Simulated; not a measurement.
# Ti2CS2 MXene monolayer in a perpendicular field, part 2 of 2

Wanted: the out-of-plane response of the Ti2CS2 MXene monolayer. A positive field points along +c.

Plane-wave DFT, PBE-D3(BJ), built-in PAW.

So far. Step 2 (Relaxation): The lattice constant a goes from 3.100 to 3.161 Å.

## 3. Single point, field 0, start network

A sawtooth potential applies the field, turning back in the middle of the vacuum. With the dipole correction the typed value is the field outside the slab. The induced dipole is small, so the SCF threshold is tight.

The cell differs from the one that the last finished run ended in (c 42.808 → 23.515 Å).

input.yaml

```yaml
crystal:
  lattice:
    - [3.161363602, 0.0, 0.0]
    - [-1.580681801, 2.7378211899, 0.0]
    - [0.0, 0.0, 23.5148093304]
  atoms:
    - { symbol: S, position: [0.3333333333, 0.6666666667, 0.3827375282] }
    - { symbol: Ti, position: [0.6666666667, 0.3333333333, 0.4486145315] }
    - { symbol: C, position: [0.0, 0.0, 0.5] }
    - { symbol: Ti, position: [0.3333333333, 0.6666666667, 0.5513854685] }
    - { symbol: S, position: [0.6666666667, 0.3333333333, 0.6172624718] }
kpoints:
  mp_grid: { grid: [18, 18, 1] }
  band_path:
    path: [[0, 0, 0], [0.5, 0, 0], [0.33333333, 0.33333333, 0], [0, 0, 0]]
    npoints: 16
hamiltonian:
  xc: pbe
  dispersion: d3bj
scf:
  occupations: { method: fermi_dirac, width: 0.02585 }
  convergence: { dr2_threshold: 1.0e-10 }
efield:
  axis: 3
  dipole_correction: true
  ramp_position: 0.97
  ramp_width: 0.06
  amplitude: 0
output:
  dos: { projected: true, e_range: [-6, 5] }
  write_potential: true
  write_density: true
  volumetric_format: npy
  elf: true
```

Run with:

```
$ dft run input.yaml --threads 2 --pin off --max-ram 3072MiB --backend cpu --events-out ev --progress --plain --runs-dir out
```

Numbers of over 12 decimals in the logs are rounded to 6 here.

The program printed:

```text
[...]
Crystal: 5 atoms, lattice volume = 203.527 Å³
Basis set: ecut = 420 eV, 3943 PW (Γ)
Bands: 25, of which v1, the nominal top of the filled ones, is band 20 counted from 1 (19 counted from 0)
Symmetry: 6 space group operations
k-points: 37 of 324 (time reversal used)
[...]
SCF iter   1: F=—  HF=-7061.389412 eV  |F-HF|=—  |Δ(HF+E_count)|=         —  Δρ=2.94e-3  dr2=5.07e-2  ethr=1.77e-3  p=0.000 e·Å  D=2.28e-14 V/Å  ΔV_dip=-0.00 eV  dr2_dipole=2.21e-9  V_vac-E_F(+/−)=6.25/6.25 eV  ⟨swp⟩=7.6  Hψ=4846  notcnv=0
efield: sawtooth ramp at fractional position 0.9700 (set: `efield.ramp_position`, or a place that a band, a saddle search or an elastic batch's reference lends), width 0.0600; the density the first Hamiltonian is built on has a dipole p = 0.000 e·Å; the dipole correction subtracts the counter field D = 2.28e-14 V/Å, which shifts the + side's vacuum level by -0.00 eV against the − side's; the planar-averaged density in the ramp window peaks in size at 1.6e-5 e/Å³
[...]
SCF iter   2: F=—  HF=-7061.384388 eV  |F-HF|=—  |Δ(HF+E_count)|=   5.02e-3  Δρ=2.22e-3  dr2=1.58e-2  ethr=1.27e-4  p=-0.000 e·Å  D=-1.44e-5 V/Å  ΔV_dip=0.00 eV  dr2_dipole=1.43e-8  V_vac-E_F(+/−)=6.04/6.04 eV  ⟨swp⟩=3.0  Hψ=1908  notcnv=0  defer=20
[...]
SCF iter   9: F=-7061.381429 eV  HF=-7061.381429 eV  |F-HF|=3.64e-12  |Δ(HF+E_count)|=  1.19e-10  Δρ=1.19e-7  dr2=3.23e-11  ethr=1.00e-12  p=-0.000 e·Å  D=-5.20e-8 V/Å  ΔV_dip=0.00 eV  dr2_dipole=6.90e-14  V_vac-E_F(+/−)=6.09/6.09 eV  ⟨swp⟩=6.4  Hψ=2768  notcnv=0
SCF 1 converged in 9 iterations: F = -7061.381429 eV  dr2 = 3.23e-11
[...]
NSCF: frozen V_eff on 49 k-points
efield: sawtooth ramp at fractional position 0.9700 (kept from the solve that this one continues, or follows in the run), width 0.0600; the density the first Hamiltonian is built on has a dipole p = -0.000 e·Å; the dipole correction subtracts the counter field D = -5.20e-8 V/Å, which shifts the + side's vacuum level by +0.00 eV against the − side's; the planar-averaged density in the ramp window peaks in size at 4.6e-6 e/Å³
WARN: The output density's exchange-correlation potential varies sharply where the density is thin. Do not read a vacuum level from v_tot or v_xc, or from such a field of the output density. On a cell that repeats whose density bears no net charge and no dipole along the vacuum's axis use v_es (v_loc + v_h of the components); under efield.dipole_correction with no amplitude use v_es + v_field, which holds any externa [...]
SCF converged after 9 iterations
Free energy (F): -7061.381429 eV
[...]
Internal energy: -7061.377517 eV  (E = F + TS)
E sigma→0 (E₀):  -7061.379473 eV
Entropy (-TS):   -0.003912 eV (-0.782 meV/atom)
Fermi energy:    -0.226692 eV
Dipole field:    D = 0.000000 V/Å  (p = 0.000000 e·Å, saw-weighted, corrected)
Work function:   Φ+ = 6.0930 eV   Φ− = 6.0931 eV
Levels:          The Fermi level and band energies are counted from a zero that moves with the ramp; work functions are not
[...]
--- Band table (eV; the first three rows and the last of 37) ---
  k-point 0: bands = [... 16 lower, -0.9443, -0.9443, 0.6468, 0.6468, 0.8034, 0.9977, 0.9977, 1.8771, ... 1 higher]
  k-point 1: bands = [... 16 lower, -0.9506, -0.7524, 0.2365, 0.3654, 0.7264, 1.2122, 1.2514, 1.8913, ... 1 higher]
  k-point 2: bands = [... 16 lower, -0.9816, -0.7299, -0.4678, -0.0086, 0.5920, 1.3712, 1.4482, 1.9691, ... 1 higher]
  k-point 36: bands = [... 16 lower, -3.0712, -2.4588, -2.3706, -2.3706, 1.7192, 1.9575, 1.9575, 2.6806, ... 1 higher]
```

The job ended after 17 s (2 threads of Arm Neoverse V1, shared host; peak memory 0.53 GiB).

This step gave:

- energy at zero smearing: -7061.3795 eV
- work function, upper face: 6.093 eV
- dipole along the normal: 3.36e-7 e·Å

Running mean over a fixed 2.8 Å (it still follows the layers) of the planar mean; the ramp of the sawtooth is left out. Table of electron's electrostatic potential energy less the Fermi level by z:

z (Å), electron's electrostatic potential energy less the Fermi level (eV) and a bar from the least value:
```
      3.0       6.09 ##############################
      3.5       6.09 ##############################
      4.0       6.09 ##############################
      4.5       6.09 ##############################
      5.0       6.09 ##############################
      5.5       6.09 ##############################
      6.0       6.06 ##############################
      6.5       5.92 ##############################
      7.0       5.22 ############################
      7.5       3.26 ########################
      8.0       0.86 ###################
      8.5      -1.23 ###############
      9.0      -3.74 ##########
      9.5      -6.38 ####
     10.0      -7.60 ##
     10.5      -7.83 #
     11.0      -7.90 #
     11.5      -8.48 
     12.0      -8.49 
     12.5      -7.91 #
     13.0      -7.84 #
     13.5      -7.61 ##
     14.0      -6.44 ####
     14.5      -3.82 ##########
     15.0      -1.29 ###############
     15.5       0.79 ###################
     16.0       3.19 ########################
     16.5       5.19 ############################
     17.0       5.91 ##############################
     17.5       6.06 ##############################
     18.0       6.09 ##############################
     18.5       6.09 ##############################
     19.0       6.09 ##############################
     19.5       6.09 ##############################
     20.0       6.09 ##############################
     20.5       6.09 ##############################
```

The density of states has structure finer than the step of the table below, so its rows give means over 0.25 eV, whole bins alone (the curve runs from -6 to 1.8 eV). Peaks (eV: height): -3.790: 16.4, -2.750: 7.48, -2.640: 12.0, -2.550: 9.93, -2.250: 8.08, -1.970: 7.07, -1.290: 5.92.

Table of density of states by energy, zero at the Fermi level; means over each step:

energy (eV), density of states (states/eV a cell) and a bar:
```
    -5.75        0.0 
    -5.50        0.2 #
    -5.25        0.7 ###
    -5.00        1.2 #####
    -4.75        1.5 ######
    -4.50        3.0 #############
    -4.25        3.5 ###############
    -4.00        2.4 ##########
    -3.75        7.0 ##############################
    -3.50        1.8 ########
    -3.25        2.4 ##########
    -3.00        2.8 ############
    -2.75        5.7 ########################
    -2.50        6.9 #############################
    -2.25        6.2 ##########################
    -2.00        4.7 ####################
    -1.75        3.6 ###############
    -1.50        4.3 ##################
    -1.25        4.5 ###################
    -1.00        3.0 #############
    -0.75        2.7 ###########
    -0.50        2.1 #########
    -0.25        1.2 #####
     0.00        1.2 #####
     0.25        1.3 #####
     0.50        1.4 ######
     0.75        1.8 ########
     1.00        1.6 #######
     1.25        1.3 ######
     1.50        2.5 ###########
```

Projected DOS per atom over height of the atomic layer and energy from the Fermi level. Layers: S Ti C Ti S from below.

Ten even steps from '_' (0.00 states/eV) to '@' (1.64 states/eV), each cell a mean:
```
..++__++..
..--__--..
__--__--__
..--__--..
..::__::..
....__....
--......--
==::..::==
%%--::--%%
##::::::##
##------##
****%%****
####@@####
--::==::--
--..::..--
%%==@@==%%
--::--::--
++::::::++
::......::
..........
__________
__________
```
Columns: height of the atomic layer (Å) from 9 to 14.5 (not evenly spaced); rows upwards: energy from the Fermi level (eV) from -5.96 to 1.78.

The electronic bands at the labelled points (eV, zero at the Fermi level):

```tsv
point	band 17	band 18	band 19	band 20	band 21	band 22	band 23	band 24
Γ	-0.72	-0.72	0.87	0.87	1.03	1.22	1.22	2.10
halfway	-1.90	-1.02	-0.88	-0.34	0.14	1.86	1.98	2.52
M	-2.56	-1.40	-1.28	-0.49	-0.38	2.08	2.63	2.89
halfway	-2.64	-2.09	-1.97	-1.63	0.84	2.47	2.48	2.84
K	-2.84	-2.23	-2.14	-2.14	1.95	2.18	2.18	2.91
halfway	-1.93	-1.59	-1.23	-1.03	1.11	1.17	2.37	2.83
Γ	-0.72	-0.72	0.87	0.87	1.03	1.22	1.22	2.10
```

Valence density in the ca plane at fractional y = 0.333, with atoms of Ti and S within 0.2 Å of it. It is the smooth field of the valence electrons, not physical close to the nuclei.

Values in units of 1e0 e/Å³, 5 rows by 16 columns, each cell a mean:
```
0.0 0.0 0.0 0.0 0.0 0.1 0.4 2.5 0.6 0.2 0.4 0.9 0.3 0.0 0.0 0.0
0.0 0.0 0.0 0.0 0.0 0.1 0.6 7.6 1.4 0.1 0.6 0.7 0.6 0.0 0.0 0.0
0.0 0.0 0.0 0.0 0.0 0.1 0.4 2.7 0.6 0.2 0.5 0.9 0.3 0.0 0.0 0.0
0.0 0.0 0.0 0.0 0.0 0.3 0.4 0.3 0.4 0.4 0.3 0.3 0.1 0.0 0.0 0.0
0.0 0.0 0.0 0.0 0.0 0.3 0.4 0.2 0.4 0.4 0.3 0.3 0.1 0.0 0.0 0.0
```
Columns run along c (16.0 Å, from fractional 0.13 to 0.81 of the cell), rows up along a (3.2 Å). Atoms in or near the plane, at fractional coordinates: Ti at (0.45, 0.67), S at (0.62, 0.67).

ELF in the ca plane at fractional y = 0.333, with atoms of Ti and S within 0.2 Å of it. It is the smooth field of the valence electrons, not physical close to the nuclei.

Ten even steps from '0' (0.00) to '9' (0.92), each cell a mean:
```
00000000000000000235642343234311478899853100
00000000000000000001212646412213786479985200
00000000000000000001103503511124783059986310
00000000000000000012212656312213687589975200
00000000000000001245652232245311378898752000
00000000000000013578876212576311135553210000
00000000000000014688887424776321112210000000
00000000000000012578875212466311136664310000
```
Columns run along c (16.0 Å, from fractional 0.08 to 0.76 of the cell), rows up along a (3.2 Å). Atoms in or near the plane, at fractional coordinates: Ti at (0.45, 0.67), S at (0.62, 0.67).

Electrostatic potential energy in the ca plane at fractional y = 0.333, with atoms of Ti and S within 0.2 Å of it. With pseudopotentials it is smooth inside the atoms' cores, unlike the true potential.

Values in eV, 5 rows by 16 columns, each cell a mean:
```
  6   6   6   6   6   6   5   1 -20 -18   0  -1 -19 -12   5   6
  6   6   6   6   6   6   5   1 -30 -29   0   0 -29 -23   5   6
  6   6   6   6   6   6   5   0 -20 -19   0  -2 -19 -13   5   6
  6   6   6   6   6   6   3  -4  -2  -2  -3  -9  -1   3   6   6
  6   6   6   6   6   6   3  -4  -2  -1  -3  -9   0   3   6   6
```
Columns run along c (16.0 Å, from fractional 0.08 to 0.76 of the cell; values clipped at the 3rd and 97th percentile), rows up along a (3.2 Å). Atoms in or near the plane, at fractional coordinates: Ti at (0.45, 0.67), S at (0.62, 0.67).

The work function of the upper face is 6.09 eV.

## 4. Single point, field 0.1 V/Å

input.yaml, as its differences from that of step 3:

```diff
@@ -25,7 +25,6 @@
   dipole_correction: true
-  ramp_position: 0.97
-  ramp_width: 0.06
-  amplitude: 0
+  ramp_position: 0.9468
+  ramp_width: 0.1063
+  amplitude: 0.1
 output:
-  dos: { projected: true, e_range: [-6, 5] }
   write_potential: true
@@ -33,2 +32 @@
   volumetric_format: npy
-  elf: true
```

The program printed:

```text
[...]
Crystal: 5 atoms, lattice volume = 203.527 Å³
Basis set: ecut = 420 eV, 3943 PW (Γ)
Bands: 25, of which v1, the nominal top of the filled ones, is band 20 counted from 1 (19 counted from 0)
Symmetry: 6 space group operations
k-points: 37 of 324 (time reversal used)
[...]
k-point 0: bands = [... 16 lower, -0.9445, -0.9445, 0.6466, 0.6466, 0.8032, 0.9974, 0.9974, 1.8769, ... 1 higher]
  k-point 1: bands = [... 16 lower, -0.9509, -0.7527, 0.2363, 0.3652, 0.7262, 1.2119, 1.2511, 1.8911, ... 1 higher]
  k-point 2: bands = [... 16 lower, -0.9819, -0.7302, -0.4679, -0.0088, 0.5918, 1.3710, 1.4479, 1.9689, ... 1 higher]
  k-point 36: bands = [... 16 lower, -3.0664, -2.4591, -2.3824, -2.3591, 1.7190, 1.9573, 1.9574, 2.6787, ... 1 higher]
[key lines of the parts left out:]
SCF converged after 13 iterations
Free energy (F): -7061.383223 eV
Fermi energy:    -0.226891 eV
Dipole field:    D = 0.031910 V/Å  (p = 0.035891 e·Å, saw-weighted, corrected)
```

Wall time 21 s (2 threads); peak memory 0.51 GiB.

The dipole is 0.0359 e·Å.

## 5. Single point, field -0.1 V/Å

input.yaml, as its differences from that of step 4:

```diff
@@ -27,3 +27,3 @@
   ramp_width: 0.1063
-  amplitude: 0.1
+  amplitude: -0.1
 output:
```

The program printed:

```text
[...]
Crystal: 5 atoms, lattice volume = 203.527 Å³
Basis set: ecut = 420 eV, 3943 PW (Γ)
Bands: 25, of which v1, the nominal top of the filled ones, is band 20 counted from 1 (19 counted from 0)
Symmetry: 6 space group operations
k-points: 37 of 324 (time reversal used)
[...]
k-point 0: bands = [... 16 lower, -0.9447, -0.9447, 0.6464, 0.6464, 0.8031, 0.9973, 0.9973, 1.8767, ... 1 higher]
  k-point 1: bands = [... 16 lower, -0.9510, -0.7528, 0.2361, 0.3650, 0.7260, 1.2118, 1.2510, 1.8910, ... 1 higher]
  k-point 2: bands = [... 16 lower, -0.9820, -0.7303, -0.4681, -0.0090, 0.5916, 1.3708, 1.4478, 1.9687, ... 1 higher]
  k-point 36: bands = [... 16 lower, -3.0666, -2.4592, -2.3826, -2.3593, 1.7188, 1.9571, 1.9572, 2.6785, ... 1 higher]
[key lines of the parts left out:]
SCF converged after 13 iterations
Free energy (F): -7061.383223 eV
Fermi energy:    -0.227052 eV
Dipole field:    D = -0.031909 V/Å  (p = -0.035890 e·Å, saw-weighted, corrected)
```

Run time: 21 s. Hardware: 2 threads; peak memory 0.51 GiB; 43 s of CPU time.

The dipole is -0.0359 e·Å.

## 6. Response, atoms held

This step: plane-wave DFT, PBE-D3(BJ), built-in PAW; response to a field along the normal, atoms held.

The dipoles give the slope, and the difference of two potentials shows where the field is screened.

This step gave:

```yaml
equivalent_conductor_thickness_p_eps_0ae: 7.503 Å
distance_between_the_outer_atoms: 5.515 Å
```

The dipole of the cell by applied field:

```tsv
applied field (V/Å)	dipole of the cell (e·Å)
-0.1000	-0.0359
0.0000	3.4e-7
0.1000	0.0359
```

Local field over the applied field, running mean. From the potentials at -0.1 and 0.1 V/Å; running mean over 2.5 Å. Local field over applied field against z:

```tsv
z (Å)	local field over applied field
4.5	0.999
5.0	0.997
5.5	0.992
6.0	0.975
6.5	0.929
7.0	0.827
7.5	0.670
8.0	0.491
8.5	0.308
9.0	0.154
9.5	0.0644
10.0	0.0308
10.5	0.0200
11.0	0.0239
11.5	0.0307
12.0	0.0308
12.5	0.0241
13.0	0.0199
13.5	0.0304
14.0	0.0626
14.5	0.150
15.0	0.303
15.5	0.485
16.0	0.664
16.5	0.824
17.0	0.926
17.5	0.974
18.0	0.991
18.5	0.997
19.0	0.999
```

Electrons, planar mean, per unit field. The induced electron density by z:

```tsv
z (Å)	induced electron density (e/Å³ per V/Å)
4.5	3.0e-6
5.0	1.0e-5
5.5	3.5e-5
6.0	1.1e-4
6.5	3.4e-4
7.0	9.5e-4
7.5	0.00230
8.0	0.00379
8.5	0.00234
9.0	7.4e-4
9.5	7.2e-4
10.0	-7.0e-4
10.5	-5.2e-5
11.0	2.2e-4
11.5	-1.2e-5
12.0	1.7e-5
12.5	-2.2e-4
13.0	2.2e-5
13.5	7.2e-4
14.0	-6.9e-4
14.5	-7.6e-4
15.0	-0.00226
15.5	-0.00380
16.0	-0.00235
16.5	-9.7e-4
17.0	-3.5e-4
17.5	-1.1e-4
18.0	-3.6e-5
18.5	-1.1e-5
19.0	-3.1e-6
```

By hand: between -0.1 and 0.1 V/Å the dipole changes by 0.07178 e·Å, a slope of 0.3589 e·Å²/V. A perfect conductor of thickness t has p = ε₀AEt, so t = 180.95 × 0.3589 / 8.655 = 7.50 Å (e/ε₀ = 180.95 V·Å, A in Å²).

The induced dipole is that of a conductor 7.50 Å thick.

## 7. What came out

```json
{
  "gap without field": "none",
  "work function, upper face": "6.09 eV",
  "equivalent conductor thickness, atoms held": "7.50 Å"
}
```

What this shows: The induced dipole equals that of a perfect conductor 7.50 Å thick, while the outer atoms lie 5.51 Å apart. There is no gap over 0.03 eV, with or without the field. The first relaxation ran with spin and lost its moment, and the later runs have none; other magnetic states were not tried. The MXene's terminations sit over the metal atoms of its far layer; the site over carbon or nitrogen, which some compounds prefer, was not run.

[Logs are printed without paths, hosts, clocks, repeated set-up lines and the standing remarks that a program may print on its own settings, such as how far it seeks lower states.]

[Hosts, paths, dates, database ids (printed as entryN), source tags and the programs' standing remarks are cut or masked in the printed files.]

[Maps of the electrostatic potential energy from the program leave out the sawtooth potential of an applied field or a dipole correction, so their vacuum need not be flat; planar profiles and work functions include it.]

[The density of states shown here was stored with 400 of the rows of the run's finer table, so its peaks can read low, often by over a quarter, or be missed, and its means over a window can be off by a tenth or more.]
